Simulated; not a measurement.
# Simulated STM of Au(110)-(2x1)-Bi, hollow site, part 2 of 4

Wanted: filled- and empty-state images of Au(110)-(2x1)-Bi, hollow site.

Plane-wave DFT, PBE, built-in PAW (the session's first sound run).

So far, work function, upper face (eV): step 2 (relaxing the slab) 3.88.

## Step 3: Band densities for the images

This step: plane-wave DFT, PBE, built-in PAW; Tersoff-Hamann images.

In the Tersoff-Hamann model the current follows the density of the states between the Fermi level and the bias, at the tip's place. That density is a faint tail, so the mesh is dense, empty bands are added and converged tightly, and narrow windows give the spectrum.

Input file input.yaml:

```yaml
crystal:
  lattice:
    - [4.08, 0.0, 0.0]
    - [0.0, 5.7699913345, 0.0]
    - [0.0, 0.0, 24.234854468]
  atoms:
    - { symbol: Au, position: [0.0, 0.0, 0.350734518] }
    - { symbol: Au, position: [0.0, 0.5, 0.350734518] }
    - { symbol: Au, position: [0.5, 0.25, 0.4102561394] }
    - { symbol: Au, position: [0.5, 0.75, 0.4102561394] }
    - { symbol: Au, position: [0.0, -0.0041241552, 0.4746409858] }
    - { symbol: Au, position: [0.0, 0.5041241552, 0.4746409858] }
    - { symbol: Au, position: [0.5, 0.25, 0.5328831757] }
    - { symbol: Au, position: [0.5, 0.75, 0.540879417] }
    - { symbol: Au, position: [0.0, -0.0084290096, 0.6014281822] }
    - { symbol: Au, position: [0.0, 0.5084290096, 0.6014281822] }
    - { symbol: Bi, position: [0.5, 0.25, 0.6589795622] }
kpoints:
  mp_grid: { grid: [14, 10, 1] }
hamiltonian:
  xc: pbe
scf:
  occupations: { method: fermi_dirac, width: 0.05 }
  convergence: { dr2_threshold: 1.0e-09 }
  n_extra_bands: 23
efield:
  axis: 3
  dipole_correction: true
  ramp_position: 0.97
  ramp_width: 0.06
output:
  band_densities:
    - { e_range: [-0.1, 0] }
    - { e_range: [-0.5, 0] }
    - { e_range: [-1.0, 0] }
    - { e_range: [0, 0.1] }
    - { e_range: [0, 0.5] }
    - { e_range: [0, 1.0] }
    - { e_range: [-2.0, -1.8] }
    - { e_range: [-1.8, -1.6] }
    - { e_range: [-1.6, -1.4] }
    - { e_range: [-1.4, -1.2] }
    - { e_range: [-1.2, -1.0] }
    - { e_range: [-1.0, -0.8] }
    - { e_range: [-0.8, -0.6] }
    - { e_range: [-0.6, -0.4] }
    - { e_range: [-0.4, -0.2] }
    - { e_range: [-0.2, 0.0] }
    - { e_range: [0.0, 0.2] }
    - { e_range: [0.2, 0.4] }
    - { e_range: [0.4, 0.6] }
    - { e_range: [0.6, 0.8] }
    - { e_range: [0.8, 1.0] }
    - { e_range: [1.0, 1.2] }
    - { e_range: [1.2, 1.4] }
    - { e_range: [1.4, 1.6] }
    - { e_range: [1.6, 1.8] }
    - { e_range: [1.8, 2.0] }
  band_residual_tolerance: 0.0001
  dos: { projected: true, e_range: [-5, 4] }
  write_potential: true
  write_density: true
  volumetric_format: npy
```

Launch:

```bash
$ dft run input.yaml --threads 4 --pin off --max-ram 12288MiB --backend cpu --events-out ev --progress --plain --runs-dir out
```

Numbers of over 12 decimals in the logs are rounded to 6 here.

The program printed:

```text
[...]
Crystal: 11 atoms, lattice volume = 570.526 Å³
Basis set: ecut = 420 eV, 11183 PW (Γ)
Bands: 126, of which v1, the nominal top of the filled ones, is band 103 counted from 1 (102 counted from 0)
Symmetry: 4 space group operations
[...]
k-points: 48 of 140
[...]
SCF iter   1: F=—  HF=-143887.860185 eV  |F-HF|=—  |Δ(HF+E_count)|=         —  Δρ=2.35e-3  dr2=5.55e-1  ethr=1.77e-3  p=0.083 e·Å  D=2.63e-2 V/Å  ΔV_dip=-0.64 eV  dr2_dipole=2.09e-1  V_vac-E_F(+/−)=3.83/4.47 eV  ⟨swp⟩=7.2  Hψ=24817  notcnv=0  defer=380
[...]
SCF iter  10: F=-143887.853345 eV  HF=-143887.853345 eV  |F-HF|=3.49e-10  |Δ(HF+E_count)|=   4.42e-9  Δρ=1.73e-7  dr2=2.48e-10  ethr=1.00e-12  p=0.137 e·Å  D=4.33e-2 V/Å  ΔV_dip=-1.05 eV  dr2_dipole=1.39e-12  V_vac-E_F(+/−)=3.85/4.90 eV  ⟨swp⟩=21.6  Hψ=29437  notcnv=0
SCF 1 converged in 10 iterations: F = -143887.853345 eV  dr2 = 2.48e-10
[...]
SCF converged after 10 iterations
Free energy (F): -143887.853345 eV
[...]
Internal energy: -143887.822530 eV  (E = F + TS)
E sigma→0 (E₀):  -143887.837937 eV
Entropy (-TS):   -0.030815 eV (-2.801 meV/atom)
Fermi energy:    3.897379 eV
Dipole field:    D = 0.043311 V/Å  (p = 0.136556 e·Å, saw-weighted, corrected)
Work function:   Φ+ = 3.8501 eV   Φ− = 4.8997 eV
[...]
--- Band table (eV; the first three rows and the last of 48) ---
  k-point 0: bands = [... 99 lower, 3.3943, 3.3969, 4.0511, 4.0703, 4.1868, 4.5902, 4.9077, 5.1769, ... 19 higher]
  k-point 1: bands = [... 99 lower, 2.8606, 3.2435, 3.5926, 4.1112, 4.3290, 4.9692, 5.0127, 5.7000, ... 19 higher]
  k-point 2: bands = [... 99 lower, 2.3308, 2.5680, 3.0383, 4.0528, 4.7680, 5.2644, 5.5292, 6.1811, ... 19 higher]
  k-point 47: bands = [... 99 lower, 2.6237, 2.9184, 3.1916, 3.5734, 3.6931, 4.2465, 4.7762, 5.1903, ... 19 higher]
--- Band densities, each state counted as filled ---
  window                                       electrons  max residual (eV)  cut levels
  e_range: [-0.1, 0]                            0.342857             3.2e-6           0
  e_range: [-0.5, 0]                            1.757143             3.2e-6           0
  e_range: [-1, 0]                              3.771429             3.2e-6           0
  e_range: [0, 0.1]                             0.357143             1.2e-5           0
  e_range: [0, 0.5]                             2.257143             3.7e-5           0
  e_range: [0, 1]                               3.800000             4.3e-5           0
  e_range: [-2, -1.8]                           4.100000             1.4e-6           0
  e_range: [-1.8, -1.6]                         2.500000             1.2e-6           0
  e_range: [-1.6, -1.4]                         0.957143             1.2e-6           0
  e_range: [-1.4, -1.2]                         0.585714             1.1e-6           0
  e_range: [-1.2, -1]                           1.014286             1.2e-6           0
  e_range: [-1, -0.8]                           0.728571             1.1e-6           0
  e_range: [-0.8, -0.6]                         0.842857             1.0e-6           0
  e_range: [-0.6, -0.4]                         0.657143             9.7e-7           0
  e_range: [-0.4, -0.2]                         0.914286             2.6e-6           0
  e_range: [-0.2, 0]                            0.628571             3.2e-6           0
  e_range: [0, 0.2]                             0.928571             3.5e-5           0
  e_range: [0.2, 0.4]                           0.928571             3.7e-5           0
  e_range: [0.4, 0.6]                           0.885714             4.3e-5           0
  e_range: [0.6, 0.8]                           0.728571             2.8e-5           0
  e_range: [0.8, 1]                             0.328571             2.7e-5           0
  e_range: [1, 1.2]                             1.142857             2.9e-5           0
  e_range: [1.2, 1.4]                           0.985714             3.4e-5           0
  e_range: [1.4, 1.6]                           0.914286             2.9e-5           0
  e_range: [1.6, 1.8]                           0.742857             1.9e-5           0
  e_range: [1.8, 2]                             0.728571             3.1e-5           0
```

Wall time 2.9 min (4 threads of Arm Neoverse V1, shared host); peak memory 4 GiB.

The column dr2 measures how far the density is from self-consistency, as an energy; F and HF (Harris–Foulkes) agree once it is small.

This step gave:

```
energy at zero smearing        : -143887.8379 eV
work function, upper face      : 3.850 eV
work function, lower face      : 4.900 eV
dipole along the normal        : 0.1366 e·Å
decay constant at -0.1 V       : 1.128 Å⁻¹
decay constant at -0.5 V       : 1.108 Å⁻¹
decay constant at -1 V         : 1.137 Å⁻¹
decay constant at +0.1 V       : 1.075 Å⁻¹
decay constant at +0.5 V       : 1.007 Å⁻¹
decay constant at +1 V         : 0.9943 Å⁻¹
step between the vacuum levels : -1.050 eV
```

Tip height over the top atom over a1 and a2. Constant current at the density 2.137e-04 e/Å^3, sample bias +0.5 V.

Ten even steps from '_' (1.96 Å) to '@' (3.43 Å):
```
--==========++++++++**********************++++++++==========
::::::--------========++++++++++++++++++========--------::::
..........::::::::--------------------------::::::::........
____________..........::::::::::::::::::..........__________
__________________..........................________________
____________..........::::::::::::::::::..........__________
..........::::::::--------------------------::::::::........
::::::--------========++++++++++++++++++========--------::::
--==========++++++++**********************++++++++==========
++++++++++********##########################********++++++++
************########%%%%%%%%%%%%%%%%%%%%%%########**********
******########%%%%%%%%%%@@@@@@@@@@@@@@%%%%%%%%%%########****
##########%%%%%%%%@@@@@@@@@@@@@@@@@@@@@@@@@@%%%%%%%%########
########%%%%%%%%@@@@@@@@@@@@@@@@@@@@@@@@@@@@@@%%%%%%%%######
######%%%%%%%%%%@@@@@@@@@@@@@@@@@@@@@@@@@@@@@@%%%%%%%%%%####
########%%%%%%%%@@@@@@@@@@@@@@@@@@@@@@@@@@@@@@%%%%%%%%######
##########%%%%%%%%@@@@@@@@@@@@@@@@@@@@@@@@@@%%%%%%%%########
******########%%%%%%%%%%@@@@@@@@@@@@@@%%%%%%%%%%########****
************########%%%%%%%%%%%%%%%%%%%%%%########**********
++++++++++********##########################********++++++++
```
Columns: a1 from 0 to 0.967; rows upwards: a2 from 0 to 0.95.

Tip height over the top atom over a1 and a2. Constant current at the density 6.973e-06 e/Å^3, sample bias +1 V.

Values in Å, 12 rows by 16 columns, each cell a mean:
```
4.82 4.83 4.84 4.86 4.88 4.90 4.91 4.92 4.92 4.92 4.91 4.89 4.87 4.85 4.84 4.82
4.69 4.70 4.71 4.73 4.75 4.77 4.78 4.79 4.79 4.79 4.77 4.76 4.74 4.72 4.70 4.69
4.61 4.61 4.63 4.65 4.67 4.68 4.70 4.71 4.71 4.70 4.69 4.68 4.66 4.64 4.62 4.61
4.65 4.65 4.67 4.69 4.71 4.72 4.74 4.75 4.75 4.74 4.73 4.72 4.70 4.68 4.66 4.65
4.77 4.78 4.79 4.81 4.83 4.85 4.86 4.87 4.87 4.87 4.85 4.84 4.82 4.80 4.78 4.77
4.91 4.91 4.93 4.95 4.96 4.98 5.00 5.00 5.01 5.00 4.99 4.97 4.96 4.94 4.92 4.91
5.03 5.04 5.05 5.07 5.09 5.11 5.12 5.13 5.13 5.12 5.11 5.10 5.08 5.06 5.05 5.04
5.10 5.11 5.12 5.14 5.16 5.17 5.19 5.19 5.20 5.19 5.18 5.17 5.15 5.13 5.12 5.11
5.14 5.14 5.16 5.17 5.19 5.21 5.22 5.22 5.23 5.22 5.21 5.20 5.18 5.16 5.15 5.14
5.12 5.13 5.14 5.16 5.18 5.19 5.20 5.21 5.21 5.21 5.20 5.18 5.17 5.15 5.13 5.12
5.06 5.07 5.08 5.10 5.12 5.13 5.15 5.16 5.16 5.15 5.14 5.13 5.11 5.09 5.08 5.07
4.97 4.97 4.99 5.01 5.02 5.04 5.06 5.06 5.07 5.06 5.05 5.03 5.02 5.00 4.98 4.97
```
Columns: a1 from 0 to 0.967; rows upwards: a2 from 0 to 0.95.

Tip height over the top atom over a1 and a2. Constant current at the density 1.860e-07 e/Å^3, sample bias -0.1 V.

Ten even steps from '0' (4.45 Å) to '9' (5.25 Å):
```
444455555555566666555555555444
333333344444444444444444333333
111122222223333333332222222111
000001111111222222211111110000
000000001111111111111110000000
000001111111222222211111110000
111122222223333333332222222111
333333344444444444444444333333
444455555555566666555555555444
666666666677777777777666666666
777777777788888888888777777777
888888888888889998888888888888
888888999999999999999999988888
999999999999999999999999999999
999999999999999999999999999999
999999999999999999999999999999
888888999999999999999999988888
888888888888889998888888888888
777777777788888888888777777777
666666666677777777777666666666
```
Columns: a1 from 0 to 0.967; rows upwards: a2 from 0 to 0.95.

Tip height over the top atom over a1 and a2. Constant current at the density 9.042e-05 e/Å^3, sample bias -0.5 V.

Values in Å, 12 rows by 16 columns, each cell a mean:
```
2.62 2.64 2.69 2.74 2.80 2.84 2.88 2.90 2.90 2.89 2.86 2.82 2.77 2.72 2.67 2.63
2.38 2.39 2.43 2.47 2.52 2.56 2.59 2.61 2.61 2.60 2.58 2.54 2.49 2.45 2.41 2.38
2.19 2.20 2.22 2.25 2.28 2.31 2.34 2.36 2.36 2.35 2.33 2.30 2.27 2.24 2.21 2.20
2.29 2.30 2.33 2.37 2.41 2.44 2.47 2.49 2.50 2.49 2.46 2.43 2.39 2.35 2.31 2.29
2.53 2.55 2.59 2.64 2.69 2.74 2.77 2.79 2.80 2.79 2.76 2.72 2.67 2.62 2.57 2.54
2.76 2.78 2.83 2.88 2.94 2.98 3.02 3.04 3.04 3.03 3.01 2.96 2.91 2.86 2.80 2.77
2.94 2.96 3.01 3.07 3.12 3.17 3.20 3.22 3.23 3.22 3.19 3.15 3.10 3.04 2.98 2.95
3.03 3.05 3.10 3.16 3.21 3.26 3.30 3.32 3.32 3.31 3.28 3.24 3.19 3.13 3.08 3.04
3.07 3.09 3.14 3.20 3.26 3.30 3.34 3.36 3.36 3.35 3.32 3.28 3.23 3.17 3.12 3.08
3.05 3.07 3.12 3.18 3.24 3.28 3.32 3.34 3.34 3.33 3.30 3.26 3.21 3.15 3.10 3.06
2.98 3.00 3.05 3.11 3.16 3.21 3.24 3.26 3.27 3.26 3.23 3.19 3.14 3.08 3.02 2.99
2.85 2.87 2.92 2.97 3.03 3.08 3.11 3.13 3.14 3.13 3.10 3.06 3.00 2.95 2.89 2.86
```
Columns: a1 from 0 to 0.967; rows upwards: a2 from 0 to 0.95.

Density over a1 and a2. Constant height 5 Å over the top atom, sample bias +0.1 V.

Ten even steps from '0' (2.27 × 1e-7 e/Å³) to '9' (8.68 × 1e-7 e/Å³):
```
222222222333333333333322222222
111111111222222222222211111111
000000001111111111111110000000
000000000000000000000000000000
000000000000000000000000000000
000000000000000000000000000000
000000001111111111111110000000
111111111222222222222211111111
222222222333333333333322222222
333333334444445554444443333333
444444455556666666665555444444
555555666677777777777666655555
555666677788888988888777666655
666667778889999999998887776666
666677788899999999999888777666
666667778889999999998887776666
555666677788888988888777666655
555555666677777777777666655555
444444455556666666665555444444
333333334444445554444443333333
```
Columns: a1 from 0 to 0.967; rows upwards: a2 from 0 to 0.95.

Table of local density of states 4 A over the top atom by energy, zero at the Fermi level; values in e/(Å³ eV):

```tsv
energy (eV)	mean over the cell	over Bi (atom 11)	over Au (atom 9)
-1.90	2.7e-6	5.1e-6	1.9e-6
-1.70	4.8e-6	1.1e-5	3.2e-6
-1.50	6.8e-6	1.7e-5	4.7e-6
-1.30	4.0e-6	1.1e-5	2.1e-6
-1.10	2.1e-5	4.9e-5	1.5e-5
-0.90	1.2e-5	2.7e-5	8.9e-6
-0.70	1.6e-5	3.5e-5	1.1e-5
-0.50	2.1e-5	3.9e-5	1.8e-5
-0.30	2.5e-5	5.2e-5	1.9e-5
-0.10	1.7e-5	3.3e-5	1.4e-5
-0.05	1.8e-5	3.7e-5	1.5e-5
0.05	4.4e-5	9.2e-5	3.4e-5
0.10	5.4e-5	1.1e-4	4.3e-5
0.30	6.3e-5	1.3e-4	5.1e-5
0.50	9.0e-5	1.8e-4	7.4e-5
0.70	4.6e-5	8.9e-5	3.5e-5
0.90	7.2e-6	1.2e-5	5.8e-6
1.10	1.0e-4	1.9e-4	8.5e-5
1.30	1.6e-4	3.2e-4	1.4e-4
1.50	1.7e-4	3.7e-4	1.4e-4
1.70	2.4e-4	4.0e-4	2.2e-4
1.90	1.5e-4	2.4e-4	1.4e-4
```

States from -1 to 0 eV. Planar mean of the window's density against height over the top atom:

```tsv
height over the top atom (Å)	planar mean of the window's density (e/Å³)
1.50	0.00430
1.75	0.00264
2.00	0.00157
2.25	9.2e-4
2.50	5.3e-4
2.75	3.1e-4
3.00	1.8e-4
3.25	1.0e-4
3.50	5.7e-5
3.75	3.2e-5
4.00	1.8e-5
4.25	1.0e-5
4.50	5.9e-6
4.75	3.3e-6
5.00	1.9e-6
5.25	1.1e-6
5.50	6.0e-7
5.75	3.4e-7
6.00	1.9e-7
6.25	1.1e-7
6.50	6.2e-8
6.75	3.5e-8
```

Projected DOS per atom over height of the atomic layer and energy from the Fermi level. Layers: Au2 Au2 Au2 Au2 Au2 Bi from below.

Values in states/eV, 22 rows by 6 columns, each cell a mean:
```
0.16 0.17 0.21 0.16 0.23 0.29
0.12 0.16 0.21 0.22 0.24 0.38
0.08 0.12 0.14 0.16 0.22 0.35
0.15 0.15 0.18 0.21 0.26 0.41
0.17 0.19 0.18 0.20 0.20 0.41
0.21 0.21 0.16 0.25 0.21 0.69
0.32 0.29 0.27 0.30 0.22 0.95
0.23 0.20 0.19 0.15 0.17 0.65
0.29 0.28 0.24 0.20 0.24 0.83
0.35 0.28 0.25 0.27 0.23 1.07
0.23 0.23 0.20 0.22 0.22 0.86
0.32 0.27 0.30 0.27 0.29 0.95
0.37 0.29 0.34 0.29 0.29 0.72
0.96 0.62 0.69 0.46 0.40 0.57
3.22 2.65 2.03 1.21 0.53 0.38
3.98 2.13 2.32 2.40 1.47 0.39
2.75 2.10 1.96 2.86 2.41 0.56
3.10 1.97 2.07 2.24 2.55 0.57
2.37 1.70 1.91 1.95 3.02 0.48
2.76 2.16 2.70 1.97 3.30 0.42
1.86 2.23 2.26 2.07 2.86 0.50
2.01 3.21 2.10 2.47 2.84 0.48
```
Columns: height of the atomic layer (Å) from 8.5 to 16.0 (not evenly spaced); rows upwards: energy from the Fermi level (eV) from -4.97 to 3.92.

Band density in the cb plane at fractional x = 0.500, with atoms of Au and Bi within 0.2 Å of it.

Ten steps, logarithmic in the rise over the least value, from '0' (0.00 × 1e-2 Å⁻³) to '9' (1.07 × 1e-2 Å⁻³), each cell a mean:
```
22334445544334444333445554432110000000000000
22333457654444565543333333221100000000000000
12233368754445689864322211110000000000000000
12233379864445689854311111100000000000000000
12233368754445689864322221110000000000000000
22333457654444565543333333221100000000000000
22334445544334444333445555432110000000000000
22334444443333344444556666543210000000000000
22334456653333434545567777654321000000000000
12334578864334666755677666665321000000000000
12334579974335788756776676665421000000000000
12334579974335788756776676665421000000000000
12334578864334666755677666665321000000000000
22334456643333334545567777654321000000000000
23334444443333344444556666543210000000000000
```
Columns run along c (16.0 Å, from fractional 0.30 to 0.96 of the cell), rows up along b (5.8 Å). Atoms in or near the plane, at fractional coordinates: Au at (0.41, 0.25), Au at (0.41, 0.75), Au at (0.53, 0.25), Au at (0.54, 0.75), Bi at (0.66, 0.25).

Band density in the cb plane at fractional x = 0.500, with atoms of Au and Bi within 0.2 Å of it.

Values in units of 1e-2 Å⁻³, 8 rows by 16 columns, each cell a mean:
```
0.2 0.4 0.7 0.5 0.3 0.9 0.9 0.4 0.6 0.4 0.1 0.0 0.0 0.0 0.0 0.0
0.1 0.4 1.9 1.1 0.4 2.3 2.6 0.3 0.1 0.1 0.0 0.0 0.0 0.0 0.0 0.0
0.1 0.4 1.5 0.9 0.4 2.0 2.2 0.3 0.2 0.1 0.0 0.0 0.0 0.0 0.0 0.0
0.2 0.3 0.5 0.4 0.3 0.6 0.6 0.4 0.9 0.7 0.2 0.0 0.0 0.0 0.0 0.0
0.2 0.4 0.7 0.6 0.3 0.9 0.6 0.9 2.1 1.8 0.4 0.0 0.0 0.0 0.0 0.0
0.1 0.4 2.3 1.4 0.5 2.9 1.7 1.3 1.1 1.1 0.6 0.1 0.0 0.0 0.0 0.0
0.1 0.4 1.8 1.2 0.4 2.4 1.3 1.2 1.3 1.3 0.6 0.1 0.0 0.0 0.0 0.0
0.2 0.4 0.5 0.4 0.3 0.6 0.5 0.8 2.0 1.6 0.4 0.0 0.0 0.0 0.0 0.0
```
Columns run along c (16.0 Å, from fractional 0.30 to 0.96 of the cell), rows up along b (5.8 Å). Atoms in or near the plane, at fractional coordinates: Au at (0.41, 0.25), Au at (0.41, 0.75), Au at (0.53, 0.25), Au at (0.54, 0.75), Bi at (0.66, 0.25).

Band density in the cb plane at fractional x = 0.500, with atoms of Au and Bi within 0.2 Å of it.

Ten steps, logarithmic in the rise over the least value, from '0' (0.00 Å⁻³) to '9' (0.11 Å⁻³), each cell a mean:
```
22334445544334555544455555443210000000000000
12334567764344677754434443321100000000000000
12334579974344689864332222111000000000000000
12334579974344689864322211110000000000000000
12334579974344689864332222211000000000000000
12334567764344677754444443321100000000000000
22334445544334555544455555443210000000000000
23344444444334455444566777654210000000000000
23344456654444566555677777765321000000000000
22344568764445788755677666775421000000000000
22344579864446899855676675676421000000000000
22344579864446899855676675676421000000000000
22344568764445788755677656775421000000000000
23344456654444566555677888765321000000000000
23344444444334445444566777654210000000000000
```
Columns run along c (16.0 Å, from fractional 0.30 to 0.96 of the cell), rows up along b (5.8 Å). Atoms in or near the plane, at fractional coordinates: Au at (0.41, 0.25), Au at (0.41, 0.75), Au at (0.53, 0.25), Au at (0.54, 0.75), Bi at (0.66, 0.25).

By hand: a state at energy E under a flat barrier decays with κ = 0.512 √(barrier in eV) Å⁻¹. For the window at +0.1 V the mean barrier is 3.85 − (+0.05) = 3.80 eV, so κ = 1.00 Å⁻¹ for states at the zone centre; the fit gives 1.07 Å⁻¹. It is larger, as for states with momentum along the surface, which decay faster.

Over the biases and setpoints the corrugation runs from 0.52 to 1.5 Å.

[end of part 2 of 4]

[Logs are printed without paths, hosts, clocks, repeated set-up lines and the standing remarks that a program may print on its own settings, such as how far it seeks lower states.]

[Hosts, paths, dates, database ids (printed as entryN), source tags and the programs' standing remarks are cut or masked in the printed files.]
